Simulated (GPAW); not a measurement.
# Work function of bismuthene monolayer at several levels

How far do functional and basis move the work function of bismuthene monolayer?

Method: GPAW, PAW setups; layer in a repeated cell with vacuum, relaxation of atoms and in-plane cell, in the first sound run; inputs show where later runs differ, in GPAW 26.7.0.

**1. The starting structure**

The cell holds 2 atoms: 2 Bi. Cell: a = 4.340 Å, b = 4.340 Å, c = 17.740 Å, α = 90.0°, β = 90.0°, γ = 120.0°. Vacuum lies along c.

**2. Relaxing the atoms**

The atoms are relaxed first, since the surface dipole, and with it the work function, follows the positions of the outer layers.

The input, run.py:

```python
import json
import numpy as np
from ase import Atoms
from ase.filters import FrechetCellFilter
from ase.optimize import BFGS
from gpaw import GPAW, PW

slab = Atoms(
    ['Bi', 'Bi'],
    positions=[
        [2.17000, 1.25285, 8.00000],
        [-0.00000, 2.50570, 9.74000]],
    cell=[[4.34, 0.0, 0.0], [-2.17, 3.75855, 0.0], [0.0, 0.0, 17.74]],
    pbc=[True, True, True])

slab.calc = GPAW(mode=PW(600), xc='PBE', kpts={'size': (9, 9, 1), 'gamma': True},
                 occupations={'name': 'fermi-dirac', 'width': 0.05}, nbands='160%',
                 convergence={'density': 1e-05}, maxiter=200,
                 symmetry={'tolerance': 1e-3}, txt='slab.txt')
result = {}
# The in-plane cell is free; stress needs a cell that repeats along all three vectors
path = []
opt = BFGS(FrechetCellFilter(slab, mask=[1, 1, 0, 0, 0, 1]), maxstep=0.2)
opt.attach(lambda: path.append((slab.get_potential_energy(), slab.positions.tolist(), slab.get_forces().tolist())))
result['relaxed'] = bool(opt.run(fmax=0.02, steps=45))
result['path'] = path
result['cell'] = slab.cell.tolist()
print('in-plane lattice', slab.cell.cellpar().round(4)[[0, 1, 5]])
energy = slab.get_potential_energy()
fermi = slab.calc.get_fermi_level()
v = slab.calc.get_electrostatic_potential().mean((0, 1)) - fermi
n = slab.calc.get_pseudo_density().mean((0, 1))
L = slab.cell[2, 2]
z = np.arange(len(v)) * L / len(v)
low, high = slab.positions[:, 2].min(), slab.positions[:, 2].max()
below, above = np.interp([low - 5.8, high + 5.8], z, v)
slopes = [np.interp(x, z, np.gradient(v, z)) for x in (low - 5.8, high + 5.8)]
eps = np.array([[slab.calc.get_eigenvalues(k, s) for k in range(len(slab.calc.get_ibz_k_points()))]
                for s in range(slab.calc.get_number_of_spins())]) - fermi
top, bottom = eps[eps < 0].max(), eps[eps > 0].min()
dipole = slab.get_dipole_moment()[2]
print(f'energy {energy:.4f} eV, Fermi level {fermi:.4f} eV, dipole {dipole:.5f} e A')
print(f'potential 5.8 A off the faces, from the Fermi level: lower {below:.4f} eV, upper {above:.4f} eV')
print(f'slope of the potential there: lower {slopes[0]:.5f}, upper {slopes[1]:.5f} eV/A')
print(f'nearest levels on the mesh: {top:.4f} and {bottom:.4f} eV')
print('magnetic moment', round(slab.get_magnetic_moment(), 3))
result.update(energy=energy, fermi=fermi, dipole=dipole, below=below, above=above, slopes=slopes, edges=[top, bottom],
              z=z.tolist(), v=v.tolist(), n=n.tolist(), positions=slab.positions.tolist(),
              forces=slab.get_forces(apply_constraint=False).tolist(), moments=slab.get_magnetic_moments().tolist())
json.dump(result, open('result.json', 'w'))
```

Launch:

```sh
$ OMP_NUM_THREADS=1 OPENBLAS_NUM_THREADS=1 python run.py
```

The log of the run:

```text
Step          Energy          fmax
BFGS:    0       -9.144531        0.101682
BFGS:    1       -9.144869        0.073815
BFGS:    2       -9.145229        0.004098
in-plane lattice [  4.3333   4.3333 120.    ]
energy -9.1452 eV, Fermi level -1.4017 eV, dipole 0.00001 e A
potential 5.8 A off the faces, from the Fermi level: lower 3.8758 eV, upper 3.8758 eV
slope of the potential there: lower -0.00005, upper 0.00005 eV/A
nearest levels on the mesh: -0.3237 and 0.2882 eV
magnetic moment 0.0
```

The job ended after 71 s (1 thread of Intel Xeon Platinum 8488C (Sapphire Rapids), shared host; peak memory 0.36 GiB).

This step gave:

```yaml
dipole_along_the_normal: 1.24e-5 e·Å
levels_nearest_the_fermi_level_on_the_mesh: -0.3237, 0.2882 eV from the Fermi level
```

The electrostatic potential energy of an electron (without an applied field's), less the Fermi level, planar mean by z:

| z (Å) | electrostatic potential energy of an electron (without an applied field's), less the Fermi level, planar mean (eV) |
| --- | --- |
| 0.0 | 3.88 |
| 0.5 | 3.88 |
| 1.0 | 3.88 |
| 1.5 | 3.88 |
| 2.0 | 3.88 |
| 2.5 | 3.88 |
| 3.0 | 3.88 |
| 3.5 | 3.88 |
| 4.0 | 3.87 |
| 4.5 | 3.87 |
| 5.0 | 3.85 |
| 5.5 | 3.80 |
| 6.0 | 3.63 |
| 6.5 | 3.03 |
| 7.0 | 0.902 |
| 7.5 | -5.78 |
| 8.0 | -13.2 |
| 8.5 | -7.27 |
| 9.0 | -4.61 |
| 9.5 | -11.4 |
| 10.0 | -10.5 |
| 10.5 | -1.51 |
| 11.0 | 2.33 |
| 11.5 | 3.43 |
| 12.0 | 3.75 |
| 12.5 | 3.84 |
| 13.0 | 3.86 |
| 13.5 | 3.87 |
| 14.0 | 3.87 |
| 14.5 | 3.88 |
| 15.0 | 3.88 |
| 15.5 | 3.88 |
| 16.0 | 3.88 |
| 16.5 | 3.88 |
| 17.0 | 3.88 |
| 17.5 | 3.88 |

Table of pseudo valence density, planar mean by z:

| z (Å) | pseudo valence density, planar mean (e/Å³) |
| --- | --- |
| 4 | 6.2e-5 |
| 5 | 7.1e-4 |
| 6 | 0.00852 |
| 7 | 0.104 |
| 8 | 0.886 |
| 9 | 0.296 |
| 10 | 0.648 |
| 11 | 0.0544 |
| 12 | 0.00434 |
| 13 | 3.7e-4 |
| 14 | 3.3e-5 |

The relaxation lowered the energy of the cell by 7.0e-4 eV (energies extrapolated to zero smearing; the optimiser's log prints free energies). The largest force left on a free atom is 0.0026 eV/Å.

**3. Plane waves, PBE**

With the geometry fixed, the planar mean of the potential gives the vacuum level on each side.

This step: GPAW, PAW setups; slab in vacuum (GPAW 26.7.0).

run.py, as its differences from that of step 2:

```diff
@@ -3,4 +3,2 @@
 from ase import Atoms
-from ase.filters import FrechetCellFilter
-from ase.optimize import BFGS
 from gpaw import GPAW, PW
@@ -10,20 +8,13 @@
     positions=[
-        [2.17000, 1.25285, 8.00000],
-        [-0.00000, 2.50570, 9.74000]],
-    cell=[[4.34, 0.0, 0.0], [-2.17, 3.75855, 0.0], [0.0, 0.0, 17.74]],
-    pbc=[True, True, True])
+        [2.16664, 1.25091, 8.00000],
+        [-0.00000, 2.50182, 9.72956]],
+    cell=[[4.33328, -0.0, 0.0], [-2.16664, 3.75273, 0.0], [0.0, 0.0, 17.7296]],
+    pbc=[True, True, False])
 
-slab.calc = GPAW(mode=PW(600), xc='PBE', kpts={'size': (9, 9, 1), 'gamma': True},
+slab.calc = GPAW(mode=PW(400), xc='PBE', kpts={'size': (9, 9, 1), 'gamma': True},
                  occupations={'name': 'fermi-dirac', 'width': 0.05}, nbands='160%',
                  convergence={'density': 1e-05}, maxiter=200,
+                 poissonsolver={'dipolelayer': 'xy'},
                  symmetry={'tolerance': 1e-3}, txt='slab.txt')
 result = {}
-# The in-plane cell is free; stress needs a cell that repeats along all three vectors
-path = []
-opt = BFGS(FrechetCellFilter(slab, mask=[1, 1, 0, 0, 0, 1]), maxstep=0.2)
-opt.attach(lambda: path.append((slab.get_potential_energy(), slab.positions.tolist(), slab.get_forces().tolist())))
-result['relaxed'] = bool(opt.run(fmax=0.02, steps=45))
-result['path'] = path
-result['cell'] = slab.cell.tolist()
-print('in-plane lattice', slab.cell.cellpar().round(4)[[0, 1, 5]])
 energy = slab.get_potential_energy()
```

The log of the run:

```text
energy -9.0549 eV, Fermi level -1.3997 eV, dipole -0.00029 e A
potential 5.8 A off the faces, from the Fermi level: lower 3.8739 eV, upper 3.8773 eV
slope of the potential there: lower -0.00007, upper 0.00007 eV/A
nearest levels on the mesh: -0.3227 and 0.2872 eV
magnetic moment 0.0
```

Elapsed: 15 s, on 1 thread; peak memory 0.21 GiB.

This step gave:

| Quantity | Value |
| --- | --- |
| dipole along the normal | -2.94e-4 e·Å |
| levels nearest the Fermi level on the mesh | -0.3227, 0.2872 eV from the Fermi level |
| upper work function | 3.877 eV |
| lower work function | 3.874 eV |

Table of electrostatic potential energy of an electron (without an applied field's), less the Fermi level, planar mean by z:

z (Å), electrostatic potential energy of an electron (without an applied field's), less the Fermi level, planar mean (eV) and a bar from the least value:
```
      0.0        3.9 ##############################
      0.5        3.9 ##############################
      1.0        3.9 ##############################
      1.5        3.9 ##############################
      2.0        3.9 ##############################
      2.5        3.9 ##############################
      3.0        3.9 ##############################
      3.5        3.9 ##############################
      4.0        3.9 ##############################
      4.5        3.9 ##############################
      5.0        3.9 ##############################
      5.5        3.8 ##############################
      6.0        3.6 ##############################
      6.5        3.0 ############################
      7.0        0.8 #########################
      7.5       -5.9 #############
      8.0      -13.2 
      8.5       -7.2 ###########
      9.0       -4.6 ###############
      9.5      -11.6 ###
     10.0      -10.4 #####
     10.5       -1.5 #####################
     11.0        2.3 ###########################
     11.5        3.4 #############################
     12.0        3.7 ##############################
     12.5        3.8 ##############################
     13.0        3.9 ##############################
     13.5        3.9 ##############################
     14.0        3.9 ##############################
     14.5        3.9 ##############################
     15.0        3.9 ##############################
     15.5        3.9 ##############################
     16.0        3.9 ##############################
     16.5        3.9 ##############################
     17.0        3.9 ##############################
     17.5        3.9 ##############################
```

Table of pseudo valence density, planar mean by z:

z (Å), pseudo valence density, planar mean (e/Å³) and a bar:
```
        4      0.000 
        5      0.001 
        6      0.009 
        7      0.105 ####
        8      0.899 ##############################
        9      0.300 ##########
       10      0.639 #####################
       11      0.054 ##
       12      0.004 
       13      0.000 
       14      0.000
```

The potential is flat to 7.5e-5 eV/Å where it is read, so the vacuum is wide enough.

**4. OptPBE vdW: xc = "optPBE-vdW"**

The same geometry under optPBE-vdW, to see how far the functional moves the levels against the vacuum (the van der Waals functionals take revPBE setups).

run.py, as its differences from that of step 3:

```diff
@@ -13,3 +13,3 @@
 
-slab.calc = GPAW(mode=PW(400), xc='PBE', kpts={'size': (9, 9, 1), 'gamma': True},
+slab.calc = GPAW(mode=PW(400), xc='optPBE-vdW', kpts={'size': (9, 9, 1), 'gamma': True},
                  occupations={'name': 'fermi-dirac', 'width': 0.05}, nbands='160%',
```

The log of the run:

```text
energy -39.3704 eV, Fermi level -1.5584 eV, dipole -0.00029 e A
potential 5.8 A off the faces, from the Fermi level: lower 4.0913 eV, upper 4.0947 eV
slope of the potential there: lower -0.00012, upper 0.00012 eV/A
nearest levels on the mesh: -0.3118 and 0.2763 eV
magnetic moment 0.0
```

Run time: 25 s. Hardware: 1 thread; peak memory 0.38 GiB.

This step gave:

| Quantity | Value |
| --- | --- |
| dipole along the normal | -2.92e-4 e·Å |
| levels nearest the Fermi level on the mesh | -0.3118, 0.2763 eV from the Fermi level |
| upper work function | 4.095 eV |
| lower work function | 4.091 eV |

Electrostatic potential energy of an electron (without an applied field's), less the Fermi level, planar mean against z:

z (Å), electrostatic potential energy of an electron (without an applied field's), less the Fermi level, planar mean (eV) and a bar from the least value:
```
      0.0        4.1 ##############################
      0.5        4.1 ##############################
      1.0        4.1 ##############################
      1.5        4.1 ##############################
      2.0        4.1 ##############################
      2.5        4.1 ##############################
      3.0        4.1 ##############################
      3.5        4.1 ##############################
      4.0        4.1 ##############################
      4.5        4.1 ##############################
      5.0        4.1 ##############################
      5.5        4.0 ##############################
      6.0        3.8 #############################
      6.5        3.1 ############################
      7.0        0.9 ########################
      7.5       -5.9 #############
      8.0      -13.2 
      8.5       -7.2 ##########
      9.0       -4.7 ###############
      9.5      -11.6 ###
     10.0      -10.4 #####
     10.5       -1.4 ####################
     11.0        2.4 ###########################
     11.5        3.6 #############################
     12.0        3.9 ##############################
     12.5        4.0 ##############################
     13.0        4.1 ##############################
     13.5        4.1 ##############################
     14.0        4.1 ##############################
     14.5        4.1 ##############################
     15.0        4.1 ##############################
     15.5        4.1 ##############################
     16.0        4.1 ##############################
     16.5        4.1 ##############################
     17.0        4.1 ##############################
     17.5        4.1 ##############################
```

Pseudo valence density, planar mean against z:

z (Å), pseudo valence density, planar mean (e/Å³) and a bar from the least value:
```
     0.00      0.000 
     0.42      0.000 
     0.84      0.000 
     1.48      0.000 
     1.90      0.000 
     2.32      0.000 
     2.74      0.000 
     3.38      0.000 
     3.80      0.000 
     4.22      0.000 
     4.64      0.000 
     5.28      0.002 
     5.70      0.004 
     6.12      0.012 
     6.54      0.034 #
     7.18      0.154 #####
     7.60      0.444 ###############
     8.02      0.914 ##############################
     8.44      0.444 ###############
     9.08      0.309 ##########
     9.50      0.724 ########################
     9.92      0.758 #########################
    10.34      0.246 ########
    10.98      0.057 ##
    11.40      0.020 #
    11.82      0.007 
    12.24      0.003 
    12.88      0.001 
    13.30      0.000 
    13.72      0.000 
    14.14      0.000 
    14.77      0.000 
    15.20      0.000 
    15.62      0.000 
    16.04      0.000 
    16.67      0.000 
    17.10      0.000 
    17.52      0.000
```

Force by atom:

| atom | x (eV/Å) | y (eV/Å) | z (eV/Å) | size |
| --- | --- | --- | --- | --- |
| Bi1 | 0.000 | 0.000 | -0.245 | 0.245 |
| Bi2 | 0.000 | 0.000 | 0.245 | 0.245 |

The upper face's work function is 4.095 eV, against 3.877 eV in the first plane-wave PBE run at this geometry.

**5. Self-consistent run: xc = "revPBE"**

The same geometry under revPBE, to see how far the functional moves the levels against the vacuum.

run.py, as its differences from that of step 4:

```diff
@@ -13,3 +13,3 @@
 
-slab.calc = GPAW(mode=PW(400), xc='optPBE-vdW', kpts={'size': (9, 9, 1), 'gamma': True},
+slab.calc = GPAW(mode=PW(400), xc='revPBE', kpts={'size': (9, 9, 1), 'gamma': True},
                  occupations={'name': 'fermi-dirac', 'width': 0.05}, nbands='160%',
```

The log of the run:

```text
energy -8.5669 eV, Fermi level -1.2798 eV, dipole -0.00029 e A
potential 5.8 A off the faces, from the Fermi level: lower 3.7463 eV, upper 3.7497 eV
slope of the potential there: lower -0.00008, upper 0.00008 eV/A
nearest levels on the mesh: -0.3434 and 0.3079 eV
magnetic moment 0.0
```

Run time: 15 s. Hardware: 1 thread; peak memory 0.21 GiB.

This step gave:

| Item | Value |
| --- | --- |
| dipole along the normal | -2.94e-4 e·Å |
| levels nearest the Fermi level on the mesh | -0.3434, 0.3079 eV from the Fermi level |
| upper work function | 3.750 eV |
| lower work function | 3.746 eV |

The upper face's work function is 3.750 eV, against 3.877 eV in the first plane-wave PBE run at this geometry.

**6. Self-consistent run: xc = "vdW-DF2"**

The same geometry under vdW-DF2, to see how far the functional moves the levels against the vacuum (the van der Waals functionals take revPBE setups).

run.py, as its differences from that of step 5:

```diff
@@ -13,3 +13,3 @@
 
-slab.calc = GPAW(mode=PW(400), xc='revPBE', kpts={'size': (9, 9, 1), 'gamma': True},
+slab.calc = GPAW(mode=PW(400), xc='vdW-DF2', kpts={'size': (9, 9, 1), 'gamma': True},
                  occupations={'name': 'fermi-dirac', 'width': 0.05}, nbands='160%',
```

The log of the run:

```text
energy -349.2590 eV, Fermi level -1.6683 eV, dipole -0.00029 e A
potential 5.8 A off the faces, from the Fermi level: lower 4.2645 eV, upper 4.2679 eV
slope of the potential there: lower -0.00016, upper 0.00016 eV/A
nearest levels on the mesh: -0.2901 and 0.2545 eV
magnetic moment 0.0
```

Elapsed: 25 s, on 1 thread; peak memory 0.38 GiB.

This step gave:

```
dipole along the normal                    : -2.92e-4 e·Å
levels nearest the Fermi level on the mesh : -0.2901, 0.2545 eV from the Fermi level
upper work function                        : 4.268 eV
lower work function                        : 4.264 eV
```

Table of electrostatic potential energy of an electron (without an applied field's), less the Fermi level, planar mean by z:

| z (Å) | electrostatic potential energy of an electron (without an applied field's), less the Fermi level, planar mean (eV) |
| --- | --- |
| 0 | 4.27 |
| 1 | 4.26 |
| 2 | 4.26 |
| 3 | 4.26 |
| 4 | 4.26 |
| 5 | 4.23 |
| 6 | 3.95 |
| 7 | 0.955 |
| 8 | -13.3 |
| 9 | -4.83 |
| 10 | -10.4 |
| 11 | 2.53 |
| 12 | 4.10 |
| 13 | 4.25 |
| 14 | 4.27 |
| 15 | 4.27 |
| 16 | 4.27 |
| 17 | 4.27 |

The upper face's work function is 4.268 eV, against 3.877 eV in the first plane-wave PBE run at this geometry.

**7. Self-consistent run: xc = "LDA"**

The same geometry under LDA, to see how far the functional moves the levels against the vacuum.

run.py, as its differences from that of step 6:

```diff
@@ -13,3 +13,3 @@
 
-slab.calc = GPAW(mode=PW(400), xc='vdW-DF2', kpts={'size': (9, 9, 1), 'gamma': True},
+slab.calc = GPAW(mode=PW(400), xc='LDA', kpts={'size': (9, 9, 1), 'gamma': True},
                  occupations={'name': 'fermi-dirac', 'width': 0.05}, nbands='160%',
```

The log of the run:

```text
energy -10.1407 eV, Fermi level -1.7198 eV, dipole -0.00030 e A
potential 5.8 A off the faces, from the Fermi level: lower 4.1799 eV, upper 4.1834 eV
slope of the potential there: lower -0.00006, upper 0.00006 eV/A
nearest levels on the mesh: -0.2961 and 0.2605 eV
magnetic moment 0.0
```

Elapsed: 14 s, on 1 thread; peak memory 0.2 GiB.

Numbers from this step:

| Property | Result |
| --- | --- |
| dipole along the normal | -2.96e-4 e·Å |
| levels nearest the Fermi level on the mesh | -0.2961, 0.2605 eV from the Fermi level |
| upper work function | 4.183 eV |
| lower work function | 4.180 eV |

The upper face's work function is 4.183 eV, against 3.877 eV in the first plane-wave PBE run at this geometry.

**8. Self-consistent run: xc = "RPBE"**

The same geometry under RPBE, to see how far the functional moves the levels against the vacuum.

run.py, as its differences from that of step 7:

```diff
@@ -13,3 +13,3 @@
 
-slab.calc = GPAW(mode=PW(400), xc='LDA', kpts={'size': (9, 9, 1), 'gamma': True},
+slab.calc = GPAW(mode=PW(400), xc='RPBE', kpts={'size': (9, 9, 1), 'gamma': True},
                  occupations={'name': 'fermi-dirac', 'width': 0.05}, nbands='160%',
```

The log of the run:

```text
energy -8.4866 eV, Fermi level -1.2704 eV, dipole -0.00029 e A
potential 5.8 A off the faces, from the Fermi level: lower 3.7452 eV, upper 3.7486 eV
slope of the potential there: lower -0.00009, upper 0.00009 eV/A
nearest levels on the mesh: -0.3422 and 0.3067 eV
magnetic moment 0.0
```

It took 15 s on 1 thread; peak memory 0.21 GiB.

Numbers from this step:

```
dipole along the normal                    : -2.94e-4 e·Å
levels nearest the Fermi level on the mesh : -0.3422, 0.3067 eV from the Fermi level
upper work function                        : 3.749 eV
lower work function                        : 3.745 eV
```

Electrostatic potential energy of an electron (without an applied field's), less the Fermi level, planar mean against z:

| z (Å) | electrostatic potential energy of an electron (without an applied field's), less the Fermi level, planar mean (eV) |
| --- | --- |
| 0 | 3.75 |
| 1 | 3.75 |
| 2 | 3.75 |
| 3 | 3.74 |
| 4 | 3.74 |
| 5 | 3.72 |
| 6 | 3.49 |
| 7 | 0.709 |
| 8 | -13.3 |
| 9 | -4.77 |
| 10 | -10.5 |
| 11 | 2.20 |
| 12 | 3.61 |
| 13 | 3.74 |
| 14 | 3.75 |
| 15 | 3.75 |
| 16 | 3.75 |
| 17 | 3.75 |

The upper face's work function is 3.749 eV, against 3.877 eV in the first plane-wave PBE run at this geometry.

(Continued in part 2 of 2.)

[Logs are printed without paths, hosts, clocks, repeated set-up lines and the standing remarks that a program may print on its own settings, such as how far it seeks lower states.]

[Hosts, paths, dates, database ids (printed as entryN), source tags and the programs' standing remarks are cut or masked in the printed files.]
